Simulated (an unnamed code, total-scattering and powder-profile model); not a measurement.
# One structure, several PDFs: AgS2

Space group Pnnm (no. 58), a = 4.9789 Å, b = 6.2766 Å, c = 3.9685 Å.

```csv
site,atom,x,y,z
2a,Ag,0,0,0
4g,S,0.6636,0.0957,1/2
```

The structure is made up (other elements in a known structure type) and was relaxed with DFT (PBE) in that symmetry; it need not be stable.

G(r) = 4πr[ρ(r) − ρ₀] is calculated in real space: each pair gives a Gaussian of variance (Ui + Uj)(1 − δ₂/r² + Qbroad²r²) and weight bi bj/⟨b⟩², damped by exp(−(Qdamp r)²/2) and cut at Qmax. Base settings: neutron weights, Uiso Ag 0.008, S 0.0117 Å², Qmax 30 Å⁻¹, Qdamp 0.017 Å⁻¹, Qbroad 0 Å⁻¹, δ₂ 0 Å², r up to 10.0 Å.

Maxima of clear prominence from the shortest distance on (24 at most), r in Å (G in Å⁻²): 2.66 (3.2), 3.87 (3.7), 4.48 (2.3), 5.50 (0.3), 6.29 (3.6), 6.87 (2.8), 7.95 (1.1), 8.36 (0.3), 8.91 (2.9).

Change: Qmax to 8.

Maxima: 2.71 (1.9), 3.80 (2.6), 4.60 (1.4), 5.40 (-0.4), 6.36 (1.9), 7.10 (1.9), 8.03 (0.7), 8.89 (1.6). Against the base, the maximum nearest 2.66 Å goes from 3.2 to 1.9 Å⁻² (shells may merge or split there), the r.m.s. of G beyond 7.0 Å goes from 1.37 to 1.29 and the largest change of G is +2.0 Å⁻², at 6.6 Å. Qmax sets the resolution: a lower cut widens all peaks alike and adds ripples of period 2π/Qmax.

Change: Qmax to 16.

Maxima: 2.66 (3.1), 3.88 (3.8), 4.48 (2.1), 5.48 (0.2), 6.29 (3.5), 6.87 (2.7), 7.95 (1.0), 8.38 (0.3), 8.90 (2.9). Against the base, the maximum nearest 2.66 Å goes from 3.2 to 3.1 Å⁻² (shells may merge or split there), the r.m.s. of G beyond 7.0 Å goes from 1.37 to 1.36 and the largest change of G is +0.2 Å⁻², at 8.8 Å. Qmax sets the resolution: a lower cut widens all peaks alike and adds ripples of period 2π/Qmax.

Change: the radiation to x-rays.

Maxima: 2.66 (3.0), 3.89 (3.4), 4.48 (3.7), 5.50 (-0.3), 6.29 (3.9), 6.88 (2.2), 7.96 (0.9), 8.36 (0.9), 8.92 (2.8). Against the base, the maximum nearest 2.66 Å goes from 3.2 to 3.0 Å⁻² (shells may merge or split there), the r.m.s. of G beyond 7.0 Å goes from 1.37 to 1.60 and the largest change of G is +1.4 Å⁻², at 4.5 Å. Distances stay, weights change with bi bj.

Change: δ₂ to 3.

Maxima: 2.01 (-0.4), 2.66 (4.7), 3.88 (4.2), 4.47 (2.6), 4.85 (0.5), 5.50 (0.4), 6.29 (3.8), 6.87 (2.9), 7.95 (1.2), 8.37 (0.4), 8.91 (3.0). Against the base, the maximum nearest 2.66 Å goes from 3.2 to 4.7 Å⁻² (shells may merge or split there), the r.m.s. of G beyond 7.0 Å goes from 1.37 to 1.40 and the largest change of G is +1.3 Å⁻², at 2.7 Å. δ₂ narrows mostly the nearest peaks, as correlated motion does.

**Question.** One more setting was changed from the base, and the maxima became 2.66 (3.0), 3.87 (3.4), 4.48 (2.0), 5.50 (0.2), 6.29 (2.7), 6.87 (2.0), 7.95 (0.7), 8.36 (0.2), 8.91 (1.7). Which, and how?

Against the base, the maximum nearest 2.66 Å goes from 3.2 to 3.0 Å⁻² (shells may merge or split there), the r.m.s. of G beyond 7.0 Å goes from 1.37 to 0.78 and the largest change of G is -1.4 Å⁻², at 10.0 Å. The change: Qdamp to 0.12. Qdamp scales G by exp(−(Qdamp r)²/2), so it lowers the near peaks least.

Measured cost of a run of the study that this comes from (unnamed code, cell relaxation, PBE, AgS2, 6 atoms, k-mesh 6×5×7, cutoff 420 eV): 23 s on 4 threads of Arm Neoverse V1, shared host.

[Logs are printed without paths, hosts, clocks, repeated set-up lines and the standing remarks that a program may print on its own settings, such as how far it seeks lower states.]

[A formula made up here can match a known compound.]
